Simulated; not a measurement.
# K2MoF6 (started from the K2PtCl6 type) (Fm-3m): how robust is the cRPA U?, part 2 of 2

What does U in K2MoF6 (started from the K2PtCl6 type) (Fm-3m) depend on besides the window?

Constrained RPA on PBE, plane waves, PAW.

So far. Step 4 (Changed: accuracy high): On the Mo t2g shell, screening brings the on-site interaction from 13.0 eV down to U = 5.96 eV. Step 5 (Changed: smooth pair densities): On the Mo t2g shell, screening brings the on-site interaction from 13.0 eV down to U = 5.97 eV.

The structure was built from a prototype and need not be the compound's stable phase.

## Step 7: Changed: volume +6 %

This step: constrained RPA on PBE, plane waves, PAW.

The cell differs from the one that the last finished run ended in (a 6.075 → 6.195 Å, b 6.075 → 6.195 Å, c 6.075 → 6.195 Å).

Contents of input.yaml:

```yaml
crystal:
  lattice:
    - [4.3802315517, 0.0, 4.3802315517]
    - [4.3802315517, 4.3802315517, 0.0]
    - [0.0, 4.3802315517, 4.3802315517]
  atoms:
    - { symbol: K, position: [0.25, 0.25, 0.25] }
    - { symbol: K, position: [0.75, 0.75, 0.75] }
    - { symbol: Mo, position: [0.0, 0.0, 0.0] }
    - { symbol: F, position: [0.228923695, 0.228923695, 0.771076305] }
    - { symbol: F, position: [0.771076305, 0.771076305, 0.228923695] }
    - { symbol: F, position: [0.228923695, 0.771076305, 0.228923695] }
    - { symbol: F, position: [0.771076305, 0.228923695, 0.771076305] }
    - { symbol: F, position: [0.771076305, 0.228923695, 0.228923695] }
    - { symbol: F, position: [0.228923695, 0.771076305, 0.771076305] }
kpoints:
  mp_grid: { grid: [8, 8, 8] }
hamiltonian:
  xc: pbe
scf:
  occupations: { method: gaussian, width: 0.08 }
  n_extra_bands: 19
  max_iter: 150
  lower_state_search: "off"
output:
  crpa:
    kmesh: [4, 4, 4]
    target_bands: [v1, c2]
    projections: [{ species: Mo, l: d, shell: 4, orbitals: [dxz, dyz, dxy] }]
  local_orbitals:
    kmesh: [8, 8, 8]
    orbitals: [{ species: Mo, l: d, shell: 4, orbitals: [dxz, dyz, dxy] }]
    window: { bands: [v1, c2] }
    seedname: lo
```

On the command line:

```console
dft run input.yaml --threads 4 --pin off --max-ram 14745MiB --backend cpu --events-out ev --progress --plain --runs-dir out
```

Numbers of over 12 decimals in the logs are rounded to 6 here.

The log of the run:

```text
[...]
Crystal: 9 atoms, lattice volume = 168.082 Å³
Basis set: ecut = 420 eV, 3287 PW (Γ)
Bands: 56, of which v1, the nominal top of the filled ones, is band 37 counted from 1 (36 counted from 0)
Symmetry: 48 space group operations
[...]
k-points: 29 of 512
[...]
k-point 28: bands = [... 33 lower, -0.2557, -0.1124, -0.1124, 4.6678, 4.6678, 4.7291, 7.6265, 7.9474, ... 15 higher]
[...]
χ-basis size per q: N_G = 592..620
[...]
Site 2, 4D, 3 of 5 d orbitals (Wannier functions 1, 2, 3; wannier90's mr 2, 3, 5):
      screened: U = 5.9408 eV, U' = 5.1739 eV, J = 0.3493 eV
      screened, to within: U = 2.4e-2 eV, U' = 2.4e-2 eV, J = 7.0e-4 eV
      bare: V = 13.0526 eV, V' = 11.9806 eV, J = 0.4807 eV
[...]
[key lines of the parts left out:]
SCF converged after 8 iterations
Free energy (F): -12888.343849 eV
Fermi energy:    4.639121 eV
```

Wall time 98 s (4 threads of Arm Neoverse V1, shared host); peak memory 1.1 GiB; 6.3 min of CPU time.

Numbers from this step:

```
U                                                 : 5.941 eV
U prime (inter-orbital)                           : 5.174 eV
J                                                 : 0.3493 eV
bare V                                            : 13.05 eV
bare J                                            : 0.4807 eV
stated bound on U                                 : 0.02395 eV
U over bare V                                     : 0.4551
electrons in the window                           : 2.000
head of the constrained inverse dielectric matrix : 0.5000
least eigenvalue of the projection's overlap      : 0.7434
target functions                                  : 3
bands in the sums                                 : 78
r.m.s. miss of the model bands                    : 1.81e-5 eV
width of the target bands                         : 0.1207 eV
weight of the projected orbitals in the window    : 0.7534
```

On the Mo t2g shell, screening brings the on-site interaction from 13.1 eV down to U = 5.94 eV.

## Step 8: Changed: potentials

input.yaml: that of step 7 with these lines changed.

```diff
@@ -2,5 +2,5 @@
   lattice:
-    - [4.3802315517, 0.0, 4.3802315517]
-    - [4.3802315517, 4.3802315517, 0.0]
-    - [0.0, 4.3802315517, 4.3802315517]
+    - [4.29597535, 0.0, 4.29597535]
+    - [4.29597535, 4.29597535, 0.0]
+    - [0.0, 4.29597535, 4.29597535]
   atoms:
@@ -19,2 +19,3 @@
   xc: pbe
+  pseudopotentials: { kind: paw, source: dft }
 scf:
@@ -29,6 +30 @@
     projections: [{ species: Mo, l: d, shell: 4, orbitals: [dxz, dyz, dxy] }]
-  local_orbitals:
-    kmesh: [8, 8, 8]
-    orbitals: [{ species: Mo, l: d, shell: 4, orbitals: [dxz, dyz, dxy] }]
-    window: { bands: [v1, c2] }
-    seedname: lo
```

The log of the run:

```text
[...]
Crystal: 9 atoms, lattice volume = 158.568 Å³
Basis set: ecut = 1050 eV, 12195 PW (Γ)
Bands: 56, of which v1, the nominal top of the filled ones, is band 37 counted from 1 (36 counted from 0)
Symmetry: 48 space group operations
[...]
k-points: 29 of 512
[...]
k-point 28: bands = [... 33 lower, 0.1357, 0.2950, 0.2950, 5.4423, 5.4423, 5.5154, 8.6301, 9.0378, ... 15 higher]
[...]
χ-basis size per q: N_G = 537..588
[...]
Site 2, 4D, 3 of 5 d orbitals (Wannier functions 1, 2, 3; wannier90's mr 2, 3, 5):
      screened: U = 5.9587 eV, U' = 5.1963 eV, J = 0.3490 eV
      screened, to within: U = 2.2e-2 eV, U' = 2.2e-2 eV, J = 5.0e-4 eV
      bare: V = 13.0491 eV, V' = 11.9795 eV, J = 0.4797 eV
[...]
[key lines of the parts left out:]
SCF converged after 10 iterations
Free energy (F): -12888.939421 eV
Fermi energy:    5.412143 eV
```

Wall time 6.4 min (4 threads); peak memory 2.6 GiB; 24 min of CPU time.

Numbers from this step:

- U: 5.959 eV
- U prime (inter-orbital): 5.196 eV
- J: 0.3490 eV
- bare V: 13.05 eV
- bare J: 0.4797 eV
- stated bound on U: 0.02106 eV
- U over bare V: 0.4566
- electrons in the window: 2.000
- head of the constrained inverse dielectric matrix: 0.4933
- least eigenvalue of the projection's overlap: 0.7380
- target functions: 3
- bands in the sums: 78
- width of the target bands: 0.1434 eV
- weight of the projected orbitals in the window: 0.7489

On the Mo t2g shell, screening brings the on-site interaction from 13.0 eV down to U = 5.96 eV.

## Step 9: Side by side

Times are wall times on 4 threads of Arm Neoverse V1, shared host, good to a factor of about two.

```csv
run,bare V (eV),U (eV),J (eV),bound on U (eV),width (eV),time
target window,13.05,5.957,0.349,0.0230,0.14,94 s
2×2×2 mesh,13.12,5.999,0.349,0.0224,0.14,16 s
accuracy high,13.05,5.957,0.349,0.0007,0.14,2.6 min
smooth pair densities,13.05,5.968,0.355,0.0018,0.14,2.1 min
volume +6 %,13.05,5.941,0.349,0.0239,0.12,98 s
potentials,13.05,5.959,0.349,0.0211,0.14,6.4 min
```

## Step 10: Outcome

* target window: U 5.96 eV, J 0.35 eV
* 2×2×2 mesh: U 6.00 eV, J 0.35 eV
* accuracy high: U 5.96 eV, J 0.35 eV
* smooth pair densities: U 5.97 eV, J 0.35 eV
* volume +6 %: U 5.94 eV, J 0.35 eV
* potentials: U 5.96 eV, J 0.35 eV

2×2×2 mesh moves U by +0.04 eV (within the solver's bounds, for the mean over orbitals) at 0.17 times the time. Accuracy high moves U by −0.0003 eV (within the solver's bounds, for the mean over orbitals). Smooth pair densities moves U by +0.01 eV (within the solver's bounds, for the mean over orbitals). Volume +6 % moves U by −0.02 eV (within the solver's bounds, for the mean over orbitals). Potentials moves U by +0.001 eV (within the solver's bounds, for the mean over orbitals) at 4.1 times the time. The printed bound covers the solver alone, not the mesh, and no denser mesh than the base was run. The parent state is non-magnetic and the interaction static (zero frequency); U depends on the window and the orbitals, so it belongs to this model alone.

[Paths, hosts, dates, memory and timing lines, banners, echoed tables and standing remarks are left out of the program output.]

[Logs are printed without paths, hosts, clocks, repeated set-up lines and the standing remarks that a program may print on its own settings, such as how far it seeks lower states.]

[Runs of the session that timed out or met a known fault of the program may be left out.]

[Hosts, paths, dates, database ids (printed as entryN), source tags and the programs' standing remarks are cut or masked in the printed files.]
